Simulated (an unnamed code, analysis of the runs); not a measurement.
# Scatterers in a linear Tl chain, part 3 of 7

Wanted: T(E), conductance and thermopower of the chain with each of a few defects.

unnamed code; DFT PBE, plane waves, PAW; relaxation of a chain's period (the session's first sound run).

So far, conductance of the lead as this run defines it (G₀): step 3 (the wire at its relaxed period) 2.99.

**5. The open system, 14 atoms, spin none, defect HH set into the chain**

This step: DFT PBE, plane waves, PAW; transmission of a junction in a chain (unnamed code).

The cell is now read as a scatterer between two semi-infinite leads, named by two sites one period apart. The scattering states in its self-consistent potential are matched to the leads' states at each energy. One point across is taken, as for a wire in vacuum.

The input, input.yaml:

```yaml
crystal:
  lattice:
    - [7.5, 0.0, 0.0]
    - [0.0, 7.5, 0.0]
    - [0.0, 0.0, 37.81981719]
  atoms:
    - { symbol: Tl, position: [0.5, 0.5, 0.0] }
    - { symbol: Tl, position: [0.5, 0.5, 0.080034798] }
    - { symbol: Tl, position: [0.5, 0.5, 0.160069596] }
    - { symbol: Tl, position: [0.5, 0.5, 0.240104394] }
    - { symbol: Tl, position: [0.5, 0.5, 0.3147813222] }
    - { symbol: Tl, position: [0.5, 0.5, 0.3887301558] }
    - { symbol: Tl, position: [0.5, 0.5, 0.4650221496] }
    - { symbol: Tl, position: [0.5, 0.5, 0.6091490378] }
    - { symbol: Tl, position: [0.5, 0.5, 0.6854048577] }
    - { symbol: Tl, position: [0.5, 0.5, 0.759895606] }
    - { symbol: Tl, position: [0.5, 0.5, 0.839930404] }
    - { symbol: Tl, position: [0.5, 0.5, 0.919965202] }
    - { symbol: H, position: [0.5, 0.5, 0.5268876547] }
    - { symbol: H, position: [0.5, 0.5, 0.5473397239] }
kpoints:
  mp_grid: { grid: [1, 1, 4] }
scf:
  occupations: { method: fermi_dirac, width: 0.05 }
hamiltonian:
  xc: pbe
output:
  transmission:
    e_range: [-2, 2]
    de: 0.035
    kmesh: [1, 1]
    reduced_basis: true
    leads: [[11, 0]]
  dos: { projected: true, e_range: [-4, 3] }
  write_potential: true
  write_density: true
  volumetric_format: npy
  elf: true
```

Started as:

```bash
$ dft run input.yaml --threads 4 --pin off --max-ram 8192MiB --backend cpu --events-out ev --progress --plain --runs-dir out
```

Numbers of over 12 decimals in the logs are rounded to 6 here.

Output:

```text
[...]
Crystal: 14 atoms, lattice volume = 2127.365 Å³
Basis set: ecut = 420 eV, 41647 PW (Γ)
Bands: 95, of which v1, the nominal top of the filled ones, is band 79 counted from 1 (78 counted from 0)
Symmetry: 8 space group operations
[...]
k-points: 3 of 4 (time reversal used)
[...]
SCF iter   1: F=—  HF=-137348.268270 eV  |F-HF|=—  |Δ(HF+E_count)|=         —  Δρ=2.76e-3  dr2=4.81e0  ethr=1.77e-3  ⟨swp⟩=5.3  Hψ=922  notcnv=0
[...]
SCF iter  14: F=-137348.052572 eV  HF=-137348.052572 eV  |F-HF|=3.38e-8  |Δ(HF+E_count)|=   2.11e-8  Δρ=8.79e-7  dr2=6.10e-8  ethr=6.33e-11  ⟨swp⟩=1.3  Hψ=864  notcnv=0
SCF 1 converged in 14 iterations: F = -137348.052572 eV  dr2 = 6.10e-8
[...]
transmission: 47 of 282 steps passed
transmission: 94 of 282 steps passed
[...]
transmission: 282 of 282 steps passed
WARN: The output density's exchange-correlation potential varies sharply where the density is thin. Do not read a vacuum level from v_tot or v_xc, or from such a field of the output density. On a cell that repeats whose density bears no net charge and no dipole along the vacuum's axis use v_es (v_loc + v_h of the components); under efield.dipole_correction with no amplitude use v_es + v_field, which holds any externa [...]
SCF converged after 14 iterations
Free energy (F): -137348.052572 eV
[...]
Internal energy: -137347.772292 eV  (E = F + TS)
E sigma→0 (E₀):  -137347.912432 eV
Entropy (-TS):   -0.280280 eV (-20.020 meV/atom)
Fermi energy:    -0.805831 eV
[...]
--- Band table (eV) ---
  k-point 0: bands = [... 75 lower, -0.9418, -0.9418, -0.8605, -0.8605, -0.7697, -0.7697, -0.5199, -0.5199, ... 12 higher]
  k-point 1: bands = [... 75 lower, -0.9388, -0.9388, -0.8713, -0.8713, -0.7552, -0.7552, -0.5369, -0.5369, ... 12 higher]
  k-point 2: bands = [... 75 lower, -0.9351, -0.9351, -0.8811, -0.8811, -0.7413, -0.7413, -0.6651, -0.5535, ... 12 higher]
--- Transmission ---
  basis      : 497 plane waves across, 47 finite elements along
  points     : 1, standing for a mesh of 1 x 1
[...]
crystal 0  : Tl1, at the sites [11, 0], period 3.0269 Å, over 21.19 Å; its Hamiltonian steps by up to 13.8 meV
[...]
filled         : 28.6 meV over the level at which it is neutral
    channels       : 3.000000e0 a spin
[...]
junction   : crystal 0 to crystal 0, 1.51 to 36.31 Å
    transmission   : 7.384210e-1 a spin
    error estimate : 5.674875e-4 a spin from the reduction of the transverse basis, at the most 5.674875e-4 at -0.005000 eV
    conductance    : 9.9552e13 S/m² at 300 K (9.9482e13 on every other energy)
    error estimate : 0.1 % from the energy spacing and 0.0 % from band edges of the leads and from resonances (wavevectors taken as independent; lower de), 0.0 % from the reduction of the transverse basis, 5.7 % from the steps of its leads' Hamiltonians or their offsets (lay more layers), 4.0 % from the distance to neutral
    resistance     : 7.6223e-3 Ω µm² beyond half of each lead's own
```

It took 59 s on 4 threads of Intel Xeon Platinum 8259CL at 2.50GHz (Skylake/Cascade Lake), shared host; peak memory 2.6 GiB.

This step gave:

| Quantity | Value |
| --- | --- |
| energy at zero smearing | -137347.9124 eV |
| transmission at the energy nearest the Fermi level, one spin | 0.7384 |
| step of the lead's Hamiltonian | 13.8 meV |
| conductance of the junction | 0.7227 G₀ |

The transmission, one spin by energy, zero at the Fermi level:

energy (eV), transmission, one spin and a bar:
```
   -2.000      0.000 
   -1.895      0.000 
   -1.790      0.000 
   -1.685      0.000 
   -1.615      0.000 
   -1.510      0.000 
   -1.405      0.000 
   -1.300      0.000 
   -1.195      0.082 ###
   -1.090      0.226 ########
   -0.985      0.354 #############
   -0.915      0.424 ################
   -0.810      0.501 ###################
   -0.705      0.549 ####################
   -0.600      0.573 #####################
   -0.495      0.580 ######################
   -0.390      0.576 #####################
   -0.285      0.563 #####################
   -0.215      0.552 #####################
   -0.110      0.702 ##########################
   -0.075      0.805 ##############################
   -0.005      0.738 ############################
    0.100      0.600 ######################
    0.205      0.553 #####################
    0.310      0.538 ####################
    0.415      0.537 ####################
    0.485      0.539 ####################
    0.590      0.541 ####################
    0.695      0.540 ####################
    0.800      0.537 ####################
    0.905      0.535 ####################
    1.010      0.534 ####################
    1.115      0.534 ####################
    1.185      0.535 ####################
    1.290      0.538 ####################
    1.395      0.542 ####################
    1.500      0.544 ####################
    1.605      0.541 ####################
    1.710      0.527 ####################
    1.815      0.489 ##################
    1.885      0.431 ################
```

Open channels of the lead, one spin against energy, zero at the Fermi level:

energy (eV), open channels of the lead, one spin and a bar:
```
    -2.00       0.00 
    -1.90       0.00 
    -1.79       0.00 
    -1.69       0.00 
    -1.58       0.00 
    -1.48       0.00 
    -1.37       0.00 
    -1.23       1.00 ##########
    -1.12       1.00 ##########
    -1.02       1.00 ##########
    -0.92       1.00 ##########
    -0.81       1.00 ##########
    -0.70       1.00 ##########
    -0.60       1.00 ##########
    -0.49       1.00 ##########
    -0.39       1.00 ##########
    -0.28       1.00 ##########
    -0.18       1.00 ##########
    -0.07       3.00 ##############################
    -0.01       3.00 ##############################
     0.07       3.00 ##############################
     0.17       3.00 ##############################
     0.28       3.00 ##############################
     0.38       3.00 ##############################
     0.48       3.00 ##############################
     0.59       3.00 ##############################
     0.69       3.00 ##############################
     0.80       3.00 ##############################
     0.91       3.00 ##############################
     1.01       3.00 ##############################
     1.11       3.00 ##############################
     1.22       3.00 ##############################
     1.36       3.00 ##############################
     1.47       3.00 ##############################
     1.57       3.00 ##############################
     1.68       3.00 ##############################
     1.78       3.00 ##############################
     1.89       3.00 ##############################
     1.99       3.00 ##############################
```

Projected DOS an atom over height of the atomic layer and energy from the Fermi level. Layers: Tl Tl Tl Tl Tl Tl Tl H H Tl Tl Tl Tl Tl (hydrogen named only where alone); broadened by a Gaussian of 0.15 eV, since few k-points sample the long cell.

Ten even steps from '0' (0.00 states/eV) to '9' (2.71 states/eV), each cell a mean:
```
33423250052433
32514150061524
33425050060624
55264170061462
55662490074276
78755990099558
87678960079767
22223220022322
00011010010110
11110000000011
11110000000011
00000000000000
00000000000000
00000000000000
00000000000000
00000000000000
00000000000000
00000000000000
00000000000000
00000000000000
01122210000000
00112110011110
```
Columns: height of the atomic layer (Å) from 0 to 34.8 (not evenly spaced); rows upwards: energy from the Fermi level (eV) from -3.98 to 1.47.

Valence density in the ca plane at fractional y = 0.500, with atoms of Tl and H within 0.2 Å of it. It is the smooth field of the valence electrons, not physical close to the nuclei.

Ten steps, logarithmic in the rise over the least value, from '0' (0.0 e/Å³) to '9' (8.0 e/Å³), each cell a mean:
```
00000000000000000000000000000000000000000000
00000000000000000000000000000000000000000000
00000000000000000000000000000000000000000000
00000000000000000000000000000000000000000000
00000000000000000000000000000000000000000000
01111100011111000111100000000000111100001111
12333211123322111233221000000001233221112332
24565422345653223456532112221113456532234565
46887533468875334688753234443224688753346887
47999643579986435799863246665335799864357998
46898643579986334799853235554224799863357998
35676532357764323577642122332123577642235776
23444321234442212344321101111012344421123444
11222111112211111122110000000001122111111221
00000000000000000000000000000000000000000000
00000000000000000000000000000000000000000000
00000000000000000000000000000000000000000000
00000000000000000000000000000000000000000000
00000000000000000000000000000000000000000000
00000000000000000000000000000000000000000000
```
Columns run along c (16.0 Å, from fractional 0.28 to 0.71 of the cell), rows up along a (7.5 Å). Atoms in or near the plane, at fractional coordinates: Tl at (0.31, 0.50), Tl at (0.39, 0.50), Tl at (0.47, 0.50), Tl at (0.61, 0.50), Tl at (0.69, 0.50), H at (0.53, 0.50), H at (0.55, 0.50).

ELF in the ca plane at fractional y = 0.500, with atoms of Tl and H within 0.2 Å of it. It is the smooth field of the valence electrons, not physical close to the nuclei.

Ten even steps from '0' (0.00 × 1e-1) to '9' (9.99 × 1e-1), each cell a mean:
```
00000000000000000000000000000000000000000000
00000000000000000000000000000000000000000000
00000000000111000000000000000000000000001100
11111111111111110011110000000001111100111111
12222221122222211122221000000012222111122222
22333322223333211233332000000013333221233333
33333332233333322333333102431023333322233333
33333333333333322344443137985123443332333333
33212333331123323311243279998324311232333112
32000333320013323200143389999424200132332001
33101333320013323200143379999424300132332001
33323333333333323333343259997223433332333333
33333332333333322334343115762123343332233333
23333322233333222233332001110013333322233333
22222222222332211222321000000012332211223322
11111111112222111111211000000001221111122221
01111111111111100001110000000000110000111111
00000000000000000000000000000000000000000000
00000000000000000000000000000000000000000000
00000000000000000000000000000000000000000000
```
Columns run along c (16.0 Å, from fractional 0.28 to 0.71 of the cell), rows up along a (7.5 Å). Atoms in or near the plane, at fractional coordinates: Tl at (0.31, 0.50), Tl at (0.39, 0.50), Tl at (0.47, 0.50), Tl at (0.61, 0.50), Tl at (0.69, 0.50), H at (0.53, 0.50), H at (0.55, 0.50).

Electrostatic potential energy in the ca plane at fractional y = 0.500, with atoms of Tl and H within 0.2 Å of it. With pseudopotentials it is smooth inside the atoms' cores, unlike the true potential.

Ten even steps from '0' (-47 eV) to '9' (3 eV), each cell a mean:
```
99999999999999999999999999999999999999999999
99999999999999999999999999999999999999999999
99999999999999999999999999999999999999999999
99999999999999999999999999999999999999999999
99999999999999999999999999999999999999999999
99999999999999999999999999999999999999999999
99888999988889999888899999999999888899998888
87434799864358998643589999999998643579986435
73000488720015887200158987878997200058872000
71010178500003785000038960203886000037850000
72000278610004886000048974546886100038861000
85212689841137897411378999999998411268984112
98767899986678999866789999999999866789998767
99999999999999999998999999999999998999999999
99999999999999999999999999999999999999999999
99999999999999999999999999999999999999999999
99999999999999999999999999999999999999999999
99999999999999999999999999999999999999999999
99999999999999999999999999999999999999999999
99999999999999999999999999999999999999999999
```
Columns run along c (16.0 Å, from fractional 0.28 to 0.71 of the cell; values clipped at the 3rd and 97th percentile), rows up along a (7.5 Å). Atoms in or near the plane, at fractional coordinates: Tl at (0.31, 0.50), Tl at (0.39, 0.50), Tl at (0.47, 0.50), Tl at (0.61, 0.50), Tl at (0.69, 0.50), H at (0.53, 0.50), H at (0.55, 0.50).

By hand: the program gives 9.9552 × 10^13 S/m² over the cell's cross-section of 56.25 Å² = 5.625 × 10^-19 m², so one cell conducts 5.600 × 10^-5 S. Divided by G0 = 2e²/h = 7.748 × 10^-5 S this is 0.723 G0, a resistance of 17.9 kΩ.

The conductance is 0.723 G₀, with 3 channels a spin open in the lead. The lead's Hamiltonian steps by 13.8 meV, which the program lets pass, though it counts in the error estimate. The largest term of the program's error estimate is 6 %.

**6. Conductance and thermopower from T(E), 14 atoms**

This step: Landauer integrals over the computed T(E), interpolated linearly between its energies (analysis of the runs above).

Conductance and thermopower are moments of T(E) over the thermal window; sliding the window along E stands for a gate that leaves T(E) rigid.

Numbers from this step:

| Quantity | Value |
| --- | --- |
| conductance at 300 K, interpolated from T(E) | 0.7217 G₀ |
| thermopower at 300 K | 10.19 μV/K |
| Lorenz number over L0 | 0.9390 |

T(E) held rigid; rough near sharp steps of T(E). Table of conductance at 300 K by shift of the leads' level:

```
shift of the leads' level (eV)  conductance at 300 K (G₀)
                         -1.30                    0.00654
                         -1.15                      0.144
                         -1.00                      0.335
                         -0.90                      0.433
                         -0.75                      0.529
                         -0.60                      0.571
                         -0.45                      0.578
                         -0.30                      0.565
                         -0.20                      0.566
                         -0.05                      0.756
                          0.10                      0.609
                          0.25                      0.546
                          0.40                      0.537
                          0.55                      0.540
                          0.65                      0.540
                          0.80                      0.537
                          0.95                      0.534
                          1.10                      0.534
                          1.25                      0.537
                          1.35                      0.540
                          1.50                      0.543
                          1.65                      0.536
```

T(E) held rigid; rough near sharp steps of T(E). Table of thermopower at 300 K by shift of the leads' level:

```
shift of the leads' level (eV)  thermopower at 300 K (μV/K)
                         -1.30                         -309
                         -1.20                         -105
                         -1.15                        -66.2
                         -1.05                        -32.9
                         -1.00                        -24.6
                         -0.90                        -14.3
                         -0.80                        -8.23
                         -0.75                        -6.12
                         -0.65                        -3.05
                         -0.60                        -1.92
                         -0.50                       -0.218
                         -0.40                        0.953
                         -0.35                         1.33
                         -0.25                       -0.150
                         -0.20                        -6.42
                         -0.10                        -15.5
                          0.00                         10.2
                          0.05                         12.4
                          0.15                         6.47
                          0.20                         4.04
                          0.30                         1.20
                          0.35                        0.401
                          0.45                       -0.304
                          0.55                       -0.152
                          0.60                       0.0301
                          0.70                        0.276
                          0.75                        0.309
                          0.85                        0.261
                          0.95                        0.141
                          1.00                       0.0649
                          1.10                       -0.115
                          1.15                       -0.212
                          1.25                       -0.378
                          1.35                       -0.426
                          1.40                       -0.368
                          1.50                       0.0166
                          1.55                        0.403
                          1.65                         1.84
```

The two levels move by half the bias each and T(E) is held rigid. The current from the zero-bias T(E) by bias:

```
bias (V)  current from the zero-bias T(E) (μA)
   0.000                                     0
   0.100                                  5.56
   0.200                                  10.9
   0.300                                  15.7
   0.400                                  20.2
   0.500                                  24.5
   0.600                                  28.8
   0.700                                  33.1
   0.800                                  37.4
   0.900                                  41.7
   1.000                                  46.0
   1.100                                  50.3
   1.200                                  54.7
   1.300                                  58.9
   1.400                                  63.2
   1.500                                  67.4
   1.600                                  71.4
   1.700                                  75.4
   1.800                                  79.3
   1.900                                  82.9
   2.000                                  86.4
```

By hand, Mott's formula: S = −(π²k²T/3e) d ln T/dE, and π²k²T/3e = 7.33 μV/K × eV at 300 K. The computed T is 0.805 at -0.075 eV and 0.631 at +0.065 eV, so d ln T/dE ≈ -1.74 per eV and S ≈ 12.8 μV/K, against 10.2 from the integrals. The two differ since ln T is not straight over the thermal window.

The thermopower is 10.2 μV/K. The Lorenz ratio is 0.94, where the Wiedemann-Franz law gives 1. Moving the level by up to 0.1 eV either way gives -15 to 12 μV/K.

[end of part 3 of 7]

[Logs are printed without paths, hosts, clocks, repeated set-up lines and the standing remarks that a program may print on its own settings, such as how far it seeks lower states.]

[Hosts, paths, dates, database ids (printed as entryN), source tags and the programs' standing remarks are cut or masked in the printed files.]
